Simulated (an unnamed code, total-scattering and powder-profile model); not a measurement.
# Cell from a noisy scan: KCr2Se4

Simulated profile: kinematic lines, pseudo-Voigt shape with a Gaussian part from the instrument and a Lorentzian part 0.9λ/(D cos θ) + 4ε tan θ from the sample; no absorption or asymmetry.

Set-up: Cu Kα1+Kα2 X-rays, λ = 1.5406 Å (Kα1); 10° to 65° in steps of 0.013°; instrument width H² = U tan²θ + V tan θ + W with U = 0.028, V = -0.00624, W = 0.00433 deg²; strongest peak 30000 counts, Poisson noise, background 0.5 % of it at low angle. The phase is pure KCr2Se4. The structure is made up (other elements in a known structure type) and was relaxed with DFT (PBE) in that symmetry; it need not be stable. Peaks picked from the smoothed scan:

```csv
2θ (°),height,FWHM (°)
13.640,67.9,0.179
20.511,3.8,0.198
27.129,10.4,0.176
27.994,44.4,0.217
30.475,59.3,0.226
34.246,100.0,0.251
38.984,22.3,0.257
41.714,1.3,0.282
44.439,42.2,0.283
47.912,48.7,0.300
50.045,8.5,0.694
50.454,7.8,0.175
52.609,0.8,0.294
56.384,4.5,0.278
56.992,4.6,0.308
57.840,5.6,0.349
60.335,17.7,0.459
63.927,13.2,0.370
```

Picked widths are read at half the prominence, so those of peaks with close neighbours or at the end of the range are artefacts. Each line has a Kα2 partner, which isn't picked apart here.

**Task.** Index the well-separated peaks and refine the cell.

On hexagonal axes (1/d² = 4(h² + hk + k²)/(3a²) + l²/c²) the peaks free of neighbours at other d are 13.640° = 002, 20.511° = 003, 27.994° = 101, 30.475° = 102, 38.984° = 104, 44.439° = 105, 47.912° = 110, 57.840° = 202. Least squares on the picked positions gives a = 3.7943 Å, c = 12.9780 Å, r.m.s. 0.0049° in 2θ. The other picked peaks are weak, overlap or lie at the end of the range, and are left out of the fit. Where Kα1 and Kα2 aren't resolved the maximum lies above the Kα1 position, which biases the cell low.

The simulation used a = 3.7956 Å, c = 12.9838 Å in P-6m2, with crystallites of 60 nm and microstrain 0.0005; 26 lines above 0.2 % of the strongest lie in the range and 18 maxima were picked. The fitted edges miss the true ones by up to 0.0058 Å.

In the true structure no condition holds for general hkl: the lattice is primitive. The space group sets no further condition on zones or rows. Absences alone leave P3, P-3, P312, P321, P3m1, P31m, P-31m, P-3m1, P6, P-6, P6/m, P622, P6mm, P-6m2, P-62m and P6/mmm; intensities must choose among them.

Run time: 2.9 min on 4 threads of Arm Neoverse V2, shared host (unnamed code, cell relaxation, PBE, spin-polarised, KCr2Se4, 7 atoms, k-mesh 8×8×2, cutoff 420 eV).

[Logs are printed without paths, hosts, clocks, repeated set-up lines and the standing remarks that a program may print on its own settings, such as how far it seeks lower states.]

[A formula made up here can match a known compound.]
